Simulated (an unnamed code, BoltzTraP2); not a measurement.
**NaCuI2 (invented, CuAu-ordered zincblende type): deformation potentials from strained cells**

Aim: how do the band edges of NaCuI2 (invented, CuAu-ordered zincblende type) move and split under small strains? The cell was relaxed beforehand at this level; its volume lies 9.3 % under that of the starting entry.

Main program and level: unnamed code; DFT PBEsol, scalar-relativistic, plane waves, PAW.

## (1) The starting structure

Symmetry: P-4m2, No. 115, tetragonal system. Conventional cell: a = 4.385 Å, b = 4.385 Å, c = 6.955 Å, α = 90.00°, β = 90.00°, γ = 90.00°. Na has 4 I at 3.02 Å nearest. Cu has 4 I at 2.60 Å nearest. Nearest to I lie 2 Cu at 2.60 Å and 2 Na at 3.02 Å. Farther neighbours and most contacts between anions are not listed.

## (2) Tight relaxation

The runs that follow take small differences, which need a base closer to rest than an ordinary relaxation gives.

File input.yaml:

```yaml
crystal:
  lattice:
    - [4.3851353367, 0.0, 0.0]
    - [0.0, 4.3851353367, 0.0]
    - [0.0, 0.0, 6.9553929024]
  atoms:
    - { symbol: Na, position: [0.0, 0.0, 0.0] }
    - { symbol: Cu, position: [0.5, 0.5, 0.5] }
    - { symbol: I, position: [0.0, 0.5, 0.2990636726] }
    - { symbol: I, position: [0.5, 0.0, 0.7009363274] }
kpoints:
  mp_grid: { grid: [6, 6, 4] }
hamiltonian:
  xc: pbesol
scf:
  occupations: { method: fixed }
output:
  forces: true
  stress: true
  eigenvalues: true
  write_density: true
  write_potential: true
  elf: true
  volumetric_format: npy
relax:
  adjacent_minimum: "off"
  f_tol: 0.001
  max_steps: 60
  cell: { stress_tol: 0.01 }
```

The run is started by

```console
> dft run input.yaml --threads 2 --pin off --max-ram 5120MiB --backend cpu --events-out ev --progress --plain --runs-dir out
```

Numbers of over 12 decimals in the logs are rounded to 6 here.

Log:

```text
Engine: dft, aarch64-unknown-linux-gnu
Pseudopotentials: kind: paw
Pseudopotential: Na, paw, valence charge 9, recommended cutoff 420 eV (normal), Na.paw
Pseudopotential: Cu, paw, valence charge 19, recommended cutoff 420 eV (normal), Cu.paw
Pseudopotential: I, paw, valence charge 17, recommended cutoff 420 eV (normal), I.paw
Functional definition: PBEsol
  exchange = pbesol_x
[...]
F+E_penalty+E_count = -22931.64394319 eV   max|allowed force component| = 6.137e-5 eV/Å   (the final SCF, on the basis selected at the relaxed cell)
  cell:  # Å, volume = 133.8981 Å³
    - [4.385767, 0, 0]
    - [0, 4.385767, 0.0]
    - [0, 0.0, 6.961189]
  atoms:
    - { symbol: Na, position: [0, 0, 0] }
    - { symbol: Cu, position: [0.5, 0.5, 0.500000] }
    - { symbol: I, position: [0, 0.5, 0.299132] }
    - { symbol: I, position: [0.5, 0, 0.700868] }
[key lines of the parts left out:]
SCF converged after 9 iterations
Free energy (F): -22931.643943 eV
Fermi energy:    5.003639 eV
P = ⅓ Tr σ = -0.0018 GPa (-0.018 kbar)
```

It took 35 s on 2 threads of Arm Neoverse V2, shared host; peak memory 0.45 GiB; 68 s of CPU time.

Little changed from the start: no atom moved by 0.005 Å and no cell edge by 0.1 %.

Numbers from this step:

* free energy: -22931.6439 eV
* pressure: -0.001759 GPa
* energy per atom: -5732.9110 eV
* volume per atom: 33.47 Å³
* VBM k: 0, 0, 0
* CBM k: 0, 0, 0
* gap on the ground-state mesh: 1.651 eV
* direct gap on the ground-state mesh: 1.651 eV

## (3) Curvature at the band edges

The curvature is taken from levels at small steps around each extremum, in 13 directions and at two step lengths.

File input.yaml:

```yaml
crystal:
  lattice:
    - [4.3857668084, 0.0, 0.0]
    - [0.0, 4.3857668084, 0.0]
    - [0.0, 0.0, 6.9611885843]
  atoms:
    - { symbol: Na, position: [0.0, 0.0, 0.0] }
    - { symbol: Cu, position: [0.5, 0.5, 0.5] }
    - { symbol: I, position: [0.0, 0.5, 0.2991321932] }
    - { symbol: I, position: [0.5, 0.0, 0.7008678068] }
kpoints:
  mp_grid: { grid: [6, 6, 4] }
hamiltonian:
  xc: pbesol
scf:
  occupations: { method: gaussian, width: 0.01 }
  n_extra_bands: 10
output:
  eigenvalues: true
  eigenstates:
    kpoints:
      - [0.0, 0.0, 0.0]
      - [0.005584132, 0.0, 0.0]
      - [0.0, 0.005584132, 0.0]
      - [0.0, 0.0, 0.008863261]
      - [0.003948577, 0.003948577, 0.0]
      - [0.003948577, -0.003948577, 0.0]
      - [0.003948577, 0.0, 0.006267272]
      - [0.003948577, 0.0, -0.006267272]
      [... 151 more points cut here ...]
checkpoint:
  read: start.run
  write: ck
  compress: false
  write_wavefunctions: false
  write_every: 100000
```

Log:

```text
Warning: checkpoint.read: basis.xc_grid differs: saved 2, current 1 (points along each axis for each point of the dense box; where the key is left out runs that use forces, runs that use the stress, dielectric runs by a finite field, finite-displacement phonons, runs of phonons.displacement_patterns under a GGA or a meta-GGA, phonons by method: dfpt, dielectric runs by the response, runs on support functions, runs on [...]
[...]
--- Band table (eV; the first three rows and the last of 30) ---
  k-point 0: bands = [... 27 lower, 3.7924, 4.9370, 5.0036, 5.0036, 6.6544, 8.1643, 9.0048, 10.9049, ... 6 higher]
  k-point 1: bands = [... 27 lower, 3.8024, 4.6849, 4.9717, 4.9717, 7.2970, 8.3341, 9.0830, 10.5487, ... 6 higher]
  k-point 2: bands = [... 27 lower, 3.8125, 4.5179, 4.9400, 4.9400, 8.0972, 8.4603, 9.3919, 9.6075, ... 6 higher]
  k-point 29: bands = [... 27 lower, 3.7349, 3.7349, 3.9767, 4.1573, 9.3814, 9.3814, 9.8489, 10.5729, ... 6 higher]
[key lines of the parts left out:]
SCF converged after 3 iterations
Free energy (F): -22931.643940 eV
Fermi energy:    5.829041 eV
```

Wall time 37 s (2 threads); peak memory 0.66 GiB.

This step gave:

* gap: 1.651 eV
* least direct gap at the extrema: 1.651 eV

Principal masses from central differences at 0.008 and 0.03 1/Å; none where several bands meet, where no mass tensor could be fitted or where the gap at the point is too small for a parabola. Band extrema:

```csv
band,point,k1,k2,k3,valleys in the zone,degeneracy,E - E_VBM (eV),direct gap there (eV),m1 (m_e),m2 (m_e),m3 (m_e),DOS mass of one valley (m_e),conductivity mass (m_e),non-parabolicity (1/eV)
conduction,Γ,0,0,0,1,1,1.651,1.651,0.225,0.225,0.235,0.228,0.228,-
conduction,R,0,-0.5,-0.5,2,1,2.513,2.832,0.225,0.402,1.17,0.474,0.385,-
valence,Γ,0,0,0,1,2,0,1.651,-,-,-,-,-,-
```

The refined gap is 1.651 eV, within a few meV of the value on the ground-state mesh. Spin–orbit coupling is left out, and with these heavy atoms it can move the edges and change the masses.

## (4) Strained cell: uniform, +0.5 %

Uniform scaling of the cell gives the volume potentials and the stiffness against it.

The cell differs from the one that the last finished run ended in (a 4.386 → 4.408 Å, b 4.386 → 4.408 Å, c 6.961 → 6.996 Å).

File input.yaml:

```yaml
crystal:
  lattice:
    - [4.4076956425, 0.0, 0.0]
    - [0.0, 4.4076956425, 0.0]
    - [0.0, 0.0, 6.9959945272]
  atoms:
    - { symbol: Na, position: [0.0, 0.0, 0.0] }
    - { symbol: Cu, position: [0.5, 0.5, 0.5] }
    - { symbol: I, position: [0.0, 0.5, 0.2991321932] }
    - { symbol: I, position: [0.5, 0.0, 0.7008678068] }
kpoints:
  mp_grid: { grid: [6, 6, 4] }
hamiltonian:
  xc: pbesol
scf:
  occupations: { method: gaussian, width: 0.01 }
  n_extra_bands: 8
output:
  forces: true
  stress: true
  eigenvalues: true
  eigenstates: { kpoints: [[0.0, 0.0, 0.0], [0.0, 0.0, 0.0]] }
  write_potential: true
  volumetric_format: npy
relax:
  adjacent_minimum: "off"
  f_tol: 0.002
  max_steps: 30
```

Log:

```text
[...]
k-point 29: bands = [... 27 lower, 3.6206, 3.6206, 3.8649, 4.0352, 9.2416, 9.2416, 9.6772, 10.4221, ... 4 higher]
--- Relaxed structure (3 steps of the walk, 3 accepted, 0 SCFs on fresh bases) ---
  F+E_penalty+E_count = -22931.64178023 eV   max|allowed force component| = 6.852e-5 eV/Å
  atoms:
    - { symbol: Na, position: [0, 0.0, 0] }
    - { symbol: Cu, position: [0.5, 0.5, 0.500000] }
    - { symbol: I, position: [0, 0.5, 0.300161] }
    - { symbol: I, position: [0.5, 0.0, 0.699839] }
[key lines of the parts left out:]
SCF converged after 6 iterations
Free energy (F): -22931.641780 eV
Fermi energy:    5.667700 eV
P = ⅓ Tr σ = -0.3375 GPa (-3.375 kbar)
```

Elapsed: 21 s, on 2 threads; peak memory 0.45 GiB.

Step by step:

```csv
step,energy less that of the first step (eV),largest force component (eV/Å)
1,0.0000,0.0384
2,-0.0003,0.0074
3,-0.0003,0.0001
```

The run keeps the 8 symmetry operations that it works with, so distortions that break them were not tested.

Final coordinates:

```cif
data_structure
_symmetry_space_group_name_H-M 'P 1'
_symmetry_Int_Tables_number 1
_cell_length_a 4.4077
_cell_length_b 4.4077
_cell_length_c 6.9960
_cell_angle_alpha 90.000
_cell_angle_beta 90.000
_cell_angle_gamma 90.000
_cell_volume 135.92
loop_
_atom_site_label
_atom_site_type_symbol
_atom_site_fract_x
_atom_site_fract_y
_atom_site_fract_z
_atom_site_occupancy
Na1 Na 0.00000 0.00000 0.00000 1
Cu2 Cu 0.50000 0.50000 0.50000 1
I3 I 0.00000 0.50000 0.30016 1
I4 I 0.50000 0.00000 0.69984 1
```

From the run's Fermi level; bands 1 to 31 are filled. Levels at the listed points:

```csv
k1,k2,k3,band 29 (eV),band 30 (eV),band 31 (eV),band 32 (eV),band 33 (eV),band 34 (eV)
0,0,0,-0.8734,-0.8102,-0.8102,0.8101,2.365,3.171
0,0,0,-0.8734,-0.8102,-0.8102,0.8101,2.365,3.171
```

The pressure is -0.34 GPa.

From the first step to the last the energy fell by 0.000 eV, and the largest move was 0.007 Å (I3 and 1 other atom alike).

## (5) Strained cell: uniform, -0.5 %

The opposite sign, so that central differences cancel the even orders.

The cell differs from the one that the last finished run ended in (a 4.408 → 4.364 Å, b 4.408 → 4.364 Å, c 6.996 → 6.926 Å).

input.yaml: that of step 4 with these lines changed.

```diff
@@ -2,5 +2,5 @@
   lattice:
-    - [4.4076956425, 0.0, 0.0]
-    - [0.0, 4.4076956425, 0.0]
-    - [0.0, 0.0, 6.9959945272]
+    - [4.3638379744, 0.0, 0.0]
+    - [0.0, 4.3638379744, 0.0]
+    - [0.0, 0.0, 6.9263826414]
   atoms:
```

Log:

```text
[...]
Crystal: 4 atoms, lattice volume = 131.900 Å³
Basis set: ecut = 420 eV, 2591 PW (Γ), exchange–correlation on 60×60×96 points (8 copies of the dense FFT grid, shifted against one another)
Bands: 39, of which v1, the nominal top of the filled ones, is band 31 counted from 1 (30 counted from 0)
Symmetry: 8 space group operations
[...]
k-point 29: bands = [... 27 lower, 3.8515, 3.8515, 4.0907, 4.2820, 9.5241, 9.5241, 10.0247, 10.7263, ... 4 higher]
--- Relaxed structure (3 steps of the walk, 3 accepted, 0 SCFs on fresh bases) ---
  F+E_penalty+E_count = -22931.64173155 eV   max|allowed force component| = 2.154e-5 eV/Å
  atoms:
    - { symbol: Na, position: [0, 0.0, 0.0] }
    - { symbol: Cu, position: [0.5, 0.5, 0.5] }
    - { symbol: I, position: [0, 0.5, 0.298116] }
    - { symbol: I, position: [0.5, 0.0, 0.701884] }
[key lines of the parts left out:]
SCF converged after 6 iterations
Free energy (F): -22931.641732 eV
Fermi energy:    5.994147 eV
P = ⅓ Tr σ = 0.3617 GPa (3.617 kbar)
```

Wall time 20 s (2 threads); peak memory 0.45 GiB; 40 s of CPU time.

Relaxation path:

```csv
step,energy less that of the first step (eV),largest force component (eV/Å)
1,0.0000,0.0410
2,-0.0003,0.0086
3,-0.0003,0.0000
```

The run keeps the 8 symmetry operations that it works with, so distortions that break them were not tested.

Final coordinates:

```xyz
4
Lattice="4.3638 0.0000 0.0000 0.0000 4.3638 0.0000 0.0000 0.0000 6.9264" Properties=species:S:1:pos:R:3 pbc="T T T"
Na    0.0000    0.0000    0.0000
Cu    2.1819    2.1819    3.4632
I     0.0000    2.1819    2.0649
I     2.1819    0.0000    4.8615
```

From the run's Fermi level; bands 1 to 31 are filled. Levels at the listed points:

```csv
k1,k2,k3,band 29 (eV),band 30 (eV),band 31 (eV),band 32 (eV),band 33 (eV),band 34 (eV)
0,0,0,-0.9113,-0.841,-0.841,0.8409,2.305,3.179
0,0,0,-0.9113,-0.841,-0.841,0.8409,2.305,3.179
```

The pressure is 0.36 GPa.

First to last step the energy falls by 0.000 eV; the largest move, 0.007 Å, is that of I4 and 1 other atom alike.

## (6) Strained cell: along x, +0.5 %

A stretch along x gives the potentials and stresses for that axis.

The cell differs from the one that the last finished run ended in (a 4.364 → 4.408 Å, b 4.364 → 4.386 Å, c 6.926 → 6.961 Å).

input.yaml: that of step 5 with these lines changed.

```diff
@@ -2,5 +2,5 @@
   lattice:
-    - [4.3638379744, 0.0, 0.0]
-    - [0.0, 4.3638379744, 0.0]
-    - [0.0, 0.0, 6.9263826414]
+    - [4.4076956425, 0.0, 0.0]
+    - [0.0, 4.3857668084, 0.0]
+    - [0.0, 0.0, 6.9611885843]
   atoms:
```

Log:

```text
[...]
Crystal: 4 atoms, lattice volume = 134.568 Å³
Basis set: ecut = 420 eV, 2663 PW (Γ), exchange–correlation on 60×60×96 points (8 copies of the dense FFT grid, shifted against one another)
Bands: 39, of which v1, the nominal top of the filled ones, is band 31 counted from 1 (30 counted from 0)
Symmetry: 4 space group operations
[...]
--- Relaxed structure (5 steps of the walk, 4 accepted, 0 SCFs on fresh bases) ---
  F+E_penalty+E_count = -22931.64355460 eV   max|allowed force component| = 4.572e-5 eV/Å
  atoms:
    - { symbol: Na, position: [0.0, 0.0, -0.000371233] }
    - { symbol: Cu, position: [0.500000, 0.500000, 0.499529] }
    - { symbol: I, position: [0.0, 0.500000, 0.299910] }
    - { symbol: I, position: [0.500000, 0.0, 0.700932] }
[key lines of the parts left out:]
SCF converged after 5 iterations
Free energy (F): -22931.643555 eV
Fermi energy:    5.776248 eV
P = ⅓ Tr σ = -0.1120 GPa (-1.120 kbar)
```

Run time: 49 s. Hardware: 2 threads; peak memory 0.5 GiB; 97 s of CPU time.

The steps of the relaxation:

```csv
step,energy less that of the first step (eV),largest force component (eV/Å)
1,0.0000,0.0271
2,-0.0001,0.0096
3,-0.0001,0.0033
4,-0.0001,0.0039
5,-0.0001,0.0000
```

Relaxation step 4 was tried and not accepted.

Forces are held to the 4 operations that the run works with; a distortion that breaks them can't arise in this run.

The relaxed structure:

```xyz
4
Lattice="4.4077 0.0000 0.0000 0.0000 4.3858 0.0000 0.0000 0.0000 6.9612" Properties=species:S:1:pos:R:3 pbc="T T T"
Na    0.0000    0.0000   -0.0026
Cu    2.2038    2.1929    3.4773
I     0.0000    2.1929    2.0877
I     2.2038    0.0000    4.8793
```

From the run's Fermi level; bands 1 to 31 are filled. Levels at the listed points:

```csv
k1,k2,k3,band 29 (eV),band 30 (eV),band 31 (eV),band 32 (eV),band 33 (eV),band 34 (eV)
0,0,0,-0.8864,-0.8311,-0.8187,0.8187,2.338,3.164
0,0,0,-0.8864,-0.8311,-0.8187,0.8187,2.338,3.164
```

## (7) Strained cell: along x, -0.5 %

The opposite sign, so that central differences cancel the even orders.

The cell differs from the one that the last finished run ended in (a 4.408 → 4.364 Å).

input.yaml: that of step 6 with these lines changed.

```diff
@@ -2,3 +2,3 @@
   lattice:
-    - [4.4076956425, 0.0, 0.0]
+    - [4.3638379744, 0.0, 0.0]
     - [0.0, 4.3857668084, 0.0]
```

Log:

```text
[...]
Crystal: 4 atoms, lattice volume = 133.229 Å³
Basis set: ecut = 420 eV, 2623 PW (Γ), exchange–correlation on 60×60×96 points (8 copies of the dense FFT grid, shifted against one another)
Bands: 39, of which v1, the nominal top of the filled ones, is band 31 counted from 1 (30 counted from 0)
Symmetry: 4 space group operations
[...]
k-point 47: bands = [... 27 lower, 3.7725, 3.7804, 4.0147, 4.1997, 9.4191, 9.4273, 9.8967, 10.6154, ... 4 higher]
--- Relaxed structure (4 steps of the walk, 4 accepted, 0 SCFs on fresh bases) ---
  F+E_penalty+E_count = -22931.64356596 eV   max|allowed force component| = 1.015e-5 eV/Å
  atoms:
    - { symbol: Na, position: [0.0, 0.0, 0.000371082] }
    - { symbol: Cu, position: [0.5, 0.5, 0.500496] }
    - { symbol: I, position: [0.0, 0.5, 0.298345] }
    - { symbol: I, position: [0.5, 0.0, 0.700789] }
[key lines of the parts left out:]
SCF converged after 5 iterations
Free energy (F): -22931.643566 eV
Fermi energy:    5.888358 eV
P = ⅓ Tr σ = 0.1116 GPa (1.116 kbar)
```

It took 40 s on 2 threads; peak memory 0.5 GiB; 79 s of CPU time.

Relaxation path:

```csv
step,energy less that of the first step (eV),largest force component (eV/Å)
1,0.0000,0.0286
2,-0.0001,0.0098
3,-0.0001,0.0028
4,-0.0001,0.0000
```

Forces are held to the 4 operations that the run works with; a distortion that breaks them can't arise in this run.

Final coordinates:

```xyz
4
Lattice="4.3638 0.0000 0.0000 0.0000 4.3858 0.0000 0.0000 0.0000 6.9612" Properties=species:S:1:pos:R:3 pbc="T T T"
Na    0.0000    0.0000    0.0026
Cu    2.1819    2.1929    3.4840
I     0.0000    2.1929    2.0768
I     2.1819    0.0000    4.8783
```

From the run's Fermi level; bands 1 to 31 are filled. Levels at the listed points:

```csv
k1,k2,k3,band 29 (eV),band 30 (eV),band 31 (eV),band 32 (eV),band 33 (eV),band 34 (eV)
0,0,0,-0.904,-0.8381,-0.8256,0.8256,2.325,3.182
0,0,0,-0.904,-0.8381,-0.8256,0.8256,2.325,3.182
```

(Part 1 of 2 ends here.)

[Launcher and loader lines and one remark on files are left out of these logs.]

[Logs are printed without paths, hosts, clocks, repeated set-up lines and the standing remarks that a program may print on its own settings, such as how far it seeks lower states.]

[Hosts, paths, dates, database ids (printed as entryN), source tags and the programs' standing remarks are cut or masked in the printed files.]
